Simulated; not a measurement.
# Mg(0001) + 1 ML H (top) / vacuum / Mg(0001): current against voltage, part 2 of 2

Aim: the current through Mg(0001) + 1 ML H (top) / vacuum / Mg(0001) against voltage, with the density solved under bias.

unnamed code; plane-wave DFT, PBE, PAW files; relaxation of a short slab with its outermost layers held (the session's first sound run).

So far. Step 2 (Relaxing the junction's middle): The largest force component on a free atom ends at 0.0067 eV/Å, under the tolerance of 0.03, after 4 steps.

## (3) Under bias

Bulk layers are now laid under and over the relaxed middle, so that the leads repeat exactly. The density is solved on a 7×7 mesh with one point along the slab's normal, since vacuum closes the cell; the transmission takes a finer 16×16 mesh, because tunnelling weighs small parts of the zone. The current is taken at 300 K, and the energy step of 0.036 eV resolves that Fermi function; the density is filled with the wider smearing of 0.1 eV, which the coarser mesh needs. The outer part of each lead acts as a reservoir. Both signs of the bias are run because the two electrodes differ.

This step: plane-wave DFT, PBE, PAW files; density and current solved under bias between two reservoirs (Landauer), middle relaxed in a short slab, bulk layers laid on.

System of this step: Mg(0001) + 1 ML H (top) / vacuum / Mg(0001). The cell holds 22 atoms: 21 Mg and 1 H. Its edges and angles: a = 3.209 Å, b = 3.209 Å, c = 70.516 Å, α = 90.0°, β = 90.0°, γ = 120.0°. It derives from Mg. Regions: left lead, 12 atoms (11 Mg and 1 H); right lead, 10 atoms (10 Mg). Vacuum lies along c.

Input file input.yaml:

```yaml
crystal:
  lattice:
    - [3.20927, 0.0, 0.0]
    - [-1.604635, 2.7793093476, 0.0]
    - [0.0, 0.0, 70.5160283769]
  atoms:
    - { symbol: Mg, position: [0.0, 0.0, 0.0992682112] }
    - { symbol: Mg, position: [0.3333333333, 0.6666666667, 0.1362125069] }
    - { symbol: Mg, position: [0.0, 0.0, 0.1731568025] }
    - { symbol: Mg, position: [0.3333333333, 0.6666666667, 0.2101010982] }
    - { symbol: Mg, position: [0.0, 0.0, 0.2470453938] }
    - { symbol: Mg, position: [0.3333333333, 0.6666666667, 0.2839896895] }
    - { symbol: Mg, position: [0.0, 0.0, 0.3209339851] }
    - { symbol: Mg, position: [0.3333333333, 0.6666666667, 0.3578782807] }
    - { symbol: Mg, position: [0.0, 0.0, 0.3948225764] }
    - { symbol: Mg, position: [0.3333333333, 0.6666666667, 0.4313920557] }
    - { symbol: Mg, position: [0.0, 0.0, 0.4679097294] }
    - { symbol: H, position: [0.0, 0.0, 0.4924009321] }
    - { symbol: Mg, position: [0.0, 0.0, 0.5673686169] }
    - { symbol: Mg, position: [0.3333333333, 0.6666666667, 0.6051774236] }
    - { symbol: Mg, position: [0.0, 0.0, 0.6421217193] }
    - { symbol: Mg, position: [0.3333333333, 0.6666666667, 0.6790660149] }
    - { symbol: Mg, position: [0.0, 0.0, 0.7160103105] }
    - { symbol: Mg, position: [0.3333333333, 0.6666666667, 0.7529546062] }
    - { symbol: Mg, position: [0.0, 0.0, 0.7898989018] }
    - { symbol: Mg, position: [0.3333333333, 0.6666666667, 0.8268431975] }
    - { symbol: Mg, position: [0.0, 0.0, 0.8637874931] }
    - { symbol: Mg, position: [0.3333333333, 0.6666666667, 0.9007317888] }
kpoints:
  mp_grid: { grid: [7, 7, 1] }
hamiltonian:
  xc: pbe
scf:
  occupations: { method: fermi_dirac, width: 0.1 }
  max_iter: 80
output:
  current_voltage:
    leads: [[3, 5], [17, 19]]
    bias: [0.5, -0.5, 1.0, -1.0]
    kmesh: [16, 16]
    de: 0.036
    electrode_ends: [11, 12]
  write_potential: true
  write_density: true
  volumetric_format: npy
  elf: true
```

Command:

```
dft run input.yaml --threads 8 --pin off --max-ram 14336MiB --backend cpu --events-out ev --progress --plain --runs-dir out
```

Numbers of over 12 decimals in the logs are rounded to 6 here.

The log of the run:

```text
[...]
Crystal: 22 atoms, lattice volume = 628.972 Å³
Basis set: ecut = 420 eV, 12487 PW (Γ)
Bands: 128, of which v1, the nominal top of the filled ones, is band 106 counted from 1 (105 counted from 0)
Symmetry: 6 space group operations
[...]
k-points: 8 of 49 (time reversal used)
[...]
SCF iter   1: F=—  HF=-40418.980130 eV  |F-HF|=—  |Δ(HF+E_count)|=         —  Δρ=1.82e-2  dr2=1.56e3  ethr=1.77e-3  ⟨swp⟩=11.4  Hψ=4891  notcnv=0  defer=25
[...]
SCF iter   8: F=-40413.906853 eV  HF=-40413.906853 eV  |F-HF|=2.09e-8  |Δ(HF+E_count)|=   6.21e-8  Δρ=1.01e-6  dr2=2.72e-8  ethr=4.74e-11  ⟨swp⟩=15.8  Hψ=4071  notcnv=0
SCF 1 converged in 8 iterations: F = -40413.906853 eV  dr2 = 2.72e-8
[...]
bias +0 V, iteration  1: dr2 2.48e-2 eV, mean Fermi level 3.4921 eV
bias +0 V, iteration  2: dr2 3.24e-4 eV, mean Fermi level 3.4949 eV
bias +0 V, iteration  3: dr2 1.82e-5 eV, mean Fermi level 3.4951 eV
bias +0 V, iteration  4: dr2 8.02e-7 eV, mean Fermi level 3.4952 eV
bias +0 V, iteration  5: dr2 3.58e-8 eV, mean Fermi level 3.4952 eV
bias +0.5 V, iteration  1: dr2 9.07e1 eV, mean Fermi level 3.4493 eV
bias +0.5 V, iteration  2: dr2 4.79e0 eV, mean Fermi level 3.4901 eV
bias +0.5 V, iteration  3: dr2 1.76e-2 eV, mean Fermi level 3.4854 eV
bias +0.5 V, iteration  4: dr2 1.34e-3 eV, mean Fermi level 3.4863 eV
bias +0.5 V, iteration  5: dr2 4.67e-5 eV, mean Fermi level 3.4863 eV
bias +0.5 V, iteration  6: dr2 1.39e-5 eV, mean Fermi level 3.4861 eV
bias +0.5 V, iteration  7: dr2 3.16e-7 eV, mean Fermi level 3.4861 eV
bias +0.5 V, iteration  8: dr2 2.10e-8 eV, mean Fermi level 3.4861 eV
bias -0.5 V, iteration  1: dr2 5.59e-4 eV, mean Fermi level 3.5036 eV
bias -0.5 V, iteration  2: dr2 8.02e-5 eV, mean Fermi level 3.5049 eV
bias -0.5 V, iteration  3: dr2 7.77e-6 eV, mean Fermi level 3.5051 eV
bias -0.5 V, iteration  4: dr2 2.27e-7 eV, mean Fermi level 3.5053 eV
bias -0.5 V, iteration  5: dr2 8.40e-9 eV, mean Fermi level 3.5053 eV
bias +1 V, iteration  1: dr2 1.92e-3 eV, mean Fermi level 3.4736 eV
bias +1 V, iteration  2: dr2 3.64e-4 eV, mean Fermi level 3.4753 eV
bias +1 V, iteration  3: dr2 3.19e-5 eV, mean Fermi level 3.4757 eV
bias +1 V, iteration  4: dr2 2.78e-6 eV, mean Fermi level 3.4759 eV
bias +1 V, iteration  5: dr2 4.04e-7 eV, mean Fermi level 3.4759 eV
bias +1 V, iteration  6: dr2 1.70e-8 eV, mean Fermi level 3.4759 eV
bias -1 V, iteration  1: dr2 1.66e-3 eV, mean Fermi level 3.5130 eV
bias -1 V, iteration  2: dr2 1.49e-4 eV, mean Fermi level 3.5143 eV
bias -1 V, iteration  3: dr2 1.10e-5 eV, mean Fermi level 3.5146 eV
bias -1 V, iteration  4: dr2 7.32e-7 eV, mean Fermi level 3.5148 eV
bias -1 V, iteration  5: dr2 5.09e-8 eV, mean Fermi level 3.5148 eV
transmission: 138 of 1380 steps passed
transmission: 276 of 1380 steps passed
[...]
transmission: 1410 of 1410 steps passed
[...]
SCF converged after 8 iterations
Free energy (F): -40413.906853 eV
[...]
Internal energy: -40413.606145 eV  (E = F + TS)
E sigma→0 (E₀):  -40413.756499 eV
Entropy (-TS):   -0.300708 eV (-13.669 meV/atom)
Fermi energy:    3.492820 eV
[...]
--- Band table (eV; the first three rows and the last of 8) ---
  k-point 0: bands = [... 102 lower, 0.4718, 1.1262, 1.3955, 1.8407, 2.1043, 2.8464, 3.2438, 3.7685, ... 18 higher]
  k-point 1: bands = [... 102 lower, 0.8561, 1.4844, 1.7797, 2.2043, 2.4727, 3.2067, 3.6150, 4.1216, ... 18 higher]
  k-point 2: bands = [... 102 lower, 1.9926, 2.5272, 2.9038, 3.2782, 3.5751, 4.2047, 4.6615, 5.0522, ... 18 higher]
  k-point 7: bands = [... 102 lower, 3.8139, 3.8320, 3.8485, 3.8602, 3.8844, 3.9358, 3.9837, 4.0020, ... 18 higher]
--- Current–voltage curve ---
  leads      : [3, 5] from 7.00 to 27.84 and [17, 19] from 42.67 to 63.52 Å, reservoirs outside 20.26 and 50.25
  electrodes : end at 34.72 and 40.01 Å
  density    : 172 bands, filled at a thermal energy of 1.000e-1 eV; current at 300 K
  bias (V)   current (A)   every other point   every other energy   edges, levels   drop (V)   electrons moved   misfit (meV)   iterations
        +0      0.0000e0            0.0000e0             0.0000e0        0.0000e0     +0.000            0.00e0           53.9   5
      +0.5     9.1386e-8           9.2243e-8            9.1405e-8      1.7574e-11     +0.497           7.25e-3           53.7   8
      -0.5    -7.0863e-8          -6.9213e-8           -7.0877e-8      3.4828e-11     -0.497          -7.26e-3           53.0   5
        +1     2.0994e-7           2.1098e-7            2.0996e-7      4.1395e-11     +0.994           1.44e-2           53.7   6
        -1    -1.3576e-7          -1.3354e-7           -1.3576e-7      3.3889e-11     -0.994          -1.45e-2           51.9   5
  At 0 V the conductance is 1.8777e-7 S, 2.1051e12 S/m².
```

Wall time 2.8 min (8 threads of Intel Xeon at 2.60GHz (Ice Lake), shared host); peak memory 4 GiB; 18 min of CPU time.

Numbers from this step:

```yaml
free_energy: -40413.9069 eV
energy_at_zero_smearing: -40413.7565 eV
fermi_energy: 3.493 eV
conductance_at_0_v: 2.11e12 S/m²
conductance_at_0_v_per_cell: 0.002423 G₀
current_at_0p5_v: 9.14e-8 A
voltage_drop_at_0p5_v: 0.4970 V
current_at_minus_0p5_v: -7.09e-8 A
voltage_drop_at_minus_0p5_v: -0.4967 V
current_at_1_v: 2.10e-7 A
voltage_drop_at_1_v: 0.9938 V
current_at_minus_1_v: -1.36e-7 A
voltage_drop_at_minus_1_v: -0.9936 V
cell_area: 8.920 Å²
i_v_at_the_lowest_positive_bias_per_cell: 0.002359 G₀
```

Cell area 8.920 Å². The current through one cell, I by bias:

```tsv
bias (V)	current through one cell, I (nA)
-1.000	-136
-0.500	-70.9
0.000	0
0.500	91.4
1.000	210
```

Curves for up to five of the biases; the window between the two Fermi levels is ±V/2. The transmission per spin, zone mean by energy, zero at the mean Fermi level; read off at these points:

```tsv
energy (eV)	0 V	0.5 V	-0.5 V	1 V	-1 V
-0.792	-	-	-	0.00182	9.9e-4
-0.720	-	-	-	0.00176	8.8e-4
-0.648	-	-	-	0.00184	9.5e-4
-0.540	-	0.00168	0.00109	0.00202	0.00102
-0.468	-	0.00170	0.00119	0.00210	0.00116
-0.396	-	0.00185	0.00134	0.00208	0.00114
-0.324	-	0.00194	0.00138	0.00203	0.00107
-0.252	0.00202	0.00196	0.00140	0.00222	0.00128
-0.144	0.00222	0.00215	0.00152	0.00258	0.00146
-0.072	0.00234	0.00234	0.00178	0.00216	0.00151
0.000	0.00240	0.00229	0.00178	0.00226	0.00162
0.072	0.00256	0.00249	0.00193	0.00251	0.00188
0.144	0.00267	0.00266	0.00208	0.00304	0.00209
0.252	0.00294	0.00268	0.00220	0.00323	0.00215
0.324	-	0.00316	0.00273	0.00350	0.00232
0.396	-	0.00349	0.00289	0.00362	0.00247
0.468	-	0.00374	0.00302	0.00386	0.00265
0.540	-	0.00396	0.00322	0.00447	0.00281
0.648	-	-	-	0.00479	0.00303
0.720	-	-	-	0.00512	0.00320
0.792	-	-	-	0.00696	0.00339
```

Table of open channels of the leads at 0 V, zone mean by energy, zero at the Fermi level:

```tsv
energy (eV)	channels left	channels right
-0.288	0.824	0.848
-0.252	0.824	0.824
-0.216	0.871	0.871
-0.180	0.895	0.895
-0.144	0.895	0.941
-0.108	0.941	0.941
-0.072	0.941	0.941
-0.036	0.941	0.941
0.000	0.918	0.918
0.036	1.06	1.06
0.072	1.06	1.06
0.108	0.965	0.965
0.144	0.988	0.941
0.180	1.08	1.08
0.216	1.01	1.01
0.252	1.01	1.01
0.288	1.04	0.965
```

Hartree potential energy less that at 0 V, planar mean against z:

```tsv
z (Å)	0.5 V (eV)	-0.5 V (eV)	1 V (eV)	-1 V (eV)
0.0	-0.0171	0.00621	-0.0277	0.0153
2.5	0.109	-0.119	0.222	-0.234
5.0	0.224	-0.227	0.449	-0.455
7.5	0.240	-0.239	0.479	-0.478
10.0	0.240	-0.240	0.479	-0.479
12.5	0.241	-0.242	0.480	-0.484
15.0	0.241	-0.240	0.481	-0.480
17.5	0.241	-0.235	0.481	-0.472
20.0	0.241	-0.236	0.480	-0.472
22.5	0.240	-0.239	0.480	-0.478
25.0	0.240	-0.239	0.479	-0.479
27.5	0.240	-0.239	0.479	-0.479
30.0	0.239	-0.238	0.477	-0.477
32.5	0.242	-0.240	0.482	-0.481
35.0	0.202	-0.201	0.403	-0.402
37.5	-0.115	0.119	-0.227	0.241
40.0	-0.259	0.259	-0.519	0.517
42.5	-0.258	0.258	-0.516	0.515
45.0	-0.259	0.259	-0.518	0.517
47.5	-0.258	0.259	-0.517	0.518
50.0	-0.256	0.260	-0.513	0.519
52.5	-0.253	0.260	-0.507	0.519
55.0	-0.258	0.260	-0.519	0.520
57.5	-0.262	0.260	-0.525	0.520
60.0	-0.260	0.260	-0.519	0.520
62.5	-0.259	0.261	-0.519	0.521
65.0	-0.259	0.257	-0.520	0.515
67.5	-0.169	0.157	-0.329	0.316
70.0	-0.0432	0.0321	-0.0792	0.0669
```

Electrostatic potential energy in the ca plane at fractional y = 1.000, with atoms of Mg and H within 0.2 Å of it. With pseudopotentials it is smooth inside the atoms' cores, unlike the true potential.

Ten even steps from '0' (-62 eV) to '9' (9 eV), each cell a mean:
```
99984004899999999851038866999999999986202689
99987667899999999876678999999999999988656899
89998888999888899988889999999999999999888999
89999999999888899999999999999999999999999999
89999999999888899999899999999999999999999999
99988778899988999988789999999999999998878899
99986336899999999863368989999999999987424789
99873003789999999840027844999999999986001689
```
Columns run along c (16.0 Å, from fractional 0.37 to 0.59 of the cell; values clipped at the 3rd and 97th percentile), rows up along a (3.2 Å). Atoms in or near the plane, at fractional coordinates: Mg at (0.39, 0.00), Mg at (0.47, 0.00), H at (0.49, 0.00), Mg at (0.57, 0.00).

ELF in the ca plane at fractional y = 1.000, with atoms of Mg and H within 0.2 Å of it. It is the smooth field of the valence electrons, not physical close to the nuclei.

Values in units of 1e-1, 5 rows by 16 columns, each cell a mean:
```
 5.6  2.1  2.7  4.4  5.9  5.3  2.2  3.1  7.2 10.0  5.4  0.1  2.3  1.7  3.2  2.8
 4.3  3.3  2.3  5.0  2.1  3.8  4.3  1.4  5.2  5.8  1.4  0.1  2.7  4.3  2.5  4.3
 3.4  5.3  5.0  4.7  0.8  2.8  6.1  3.3  1.6  0.8  0.1  0.1  2.8  6.6  6.0  4.8
 4.9  2.4  1.6  5.0  3.3  4.4  3.2  1.3  6.6  8.2  2.7  0.1  2.6  2.9  1.6  3.8
 5.7  2.3  3.0  4.2  6.3  5.3  2.2  3.3  7.2 10.0  5.9  0.1  2.2  1.9  3.4  2.7
```
Columns run along c (16.0 Å, from fractional 0.37 to 0.59 of the cell), rows up along a (3.2 Å). Atoms in or near the plane, at fractional coordinates: Mg at (0.39, 0.00), Mg at (0.47, 0.00), H at (0.49, 0.00), Mg at (0.57, 0.00).

Valence density in the ca plane at fractional y = 1.000, with atoms of Mg and H within 0.2 Å of it. It is the smooth field of the valence electrons, not physical close to the nuclei.

Values in e/Å³, 5 rows by 16 columns, each cell a mean:
```
 0  2  5  0  0  0  1  6  0  0  0  0  0  1  6  0
 0  0  0  0  0  0  0  0  0  0  0  0  0  0  0  0
 0  0  0  0  0  0  0  0  0  0  0  0  0  0  0  0
 0  0  0  0  0  0  0  0  0  0  0  0  0  0  0  0
 0  3 10  0  0  0  1 12  1  0  0  0  0  1 12  0
```
Columns run along c (16.0 Å, from fractional 0.37 to 0.59 of the cell), rows up along a (3.2 Å). Atoms in or near the plane, at fractional coordinates: Mg at (0.39, 0.00), Mg at (0.47, 0.00), H at (0.49, 0.00), Mg at (0.57, 0.00).

The biased cycles converged, and the potential of a lead differs from one period to the next by at most 54 meV, more than the few hundredths of an eV wanted.

By hand: at 1 V the transmission averages 0.00270 per spin between −V/2 and V/2, so I ≈ G0 T V = 7.748×10⁻⁵ S × 0.00270 × 1 V = 2.1e-7 A, against 2.1e-7 A from the program's sum.

## (4) Differences of the sweep

This step: plane-wave DFT, PBE, PAW files; density and current solved under bias between two reservoirs (Landauer), differences of the sweep.

The dI/dV by differences by bias:

```tsv
bias (V)	dI/dV by differences (G0 a cell)
-0.750	0.00168
-0.250	0.00183
0.250	0.00236
0.750	0.00306
```

Rectification, by row:

```tsv
|V| (V)	I(+V) / |I(-V)|
0.5	1.29
1	1.546
```

## (5) Summary of results

```json
{"conductance at 0 V": "2.1e12 S/m²", "current density at -1 V": "-1.52e12 A/m²", "current density at -0.5 V": "-7.94e11 A/m²", "current density at 0.5 V": "1.02e12 A/m²", "current density at 1 V": "2.35e12 A/m²", "voltage drop at 1 V": "0.994 V"}
```

In words: The junction passes 2.4e12 A/m² at 1 V and has a conductance of 2.1e12 S/m² at 0 V. With 0.0024 G0 per surface cell the junction is in the tunnelling regime. 99.4 % of the bias falls between the cuts in the two leads at 1 V, the rest at the reservoirs. From 0.5 to 1 V in size, I/V changes by a factor of 1.1 on the positive branch (near linear) and 0.96 on the negative one (near linear). At ±1 V the current is 1.5 times larger when the lower lead has the higher Fermi level, and the half mesh gives the same sense (1.6). The leads' potential fails to repeat by up to 54 meV, more than the few hundredths of an eV wanted. On every other k-point the current differs by up to 2.3 % (at -0.5 V), a sign, though no proof, that the mesh serves. After relaxation the H layer stands 1.7 Å over the lower face and 5.3 Å under the upper one. A full monolayer in a 1×1 cell is an idealisation; many of these adsorbates order at lower coverage.

[Logs are printed without paths, hosts, clocks, repeated set-up lines and the standing remarks that a program may print on its own settings, such as how far it seeks lower states.]

[Hosts, paths, dates, database ids (printed as entryN), source tags and the programs' standing remarks are cut or masked in the printed files.]
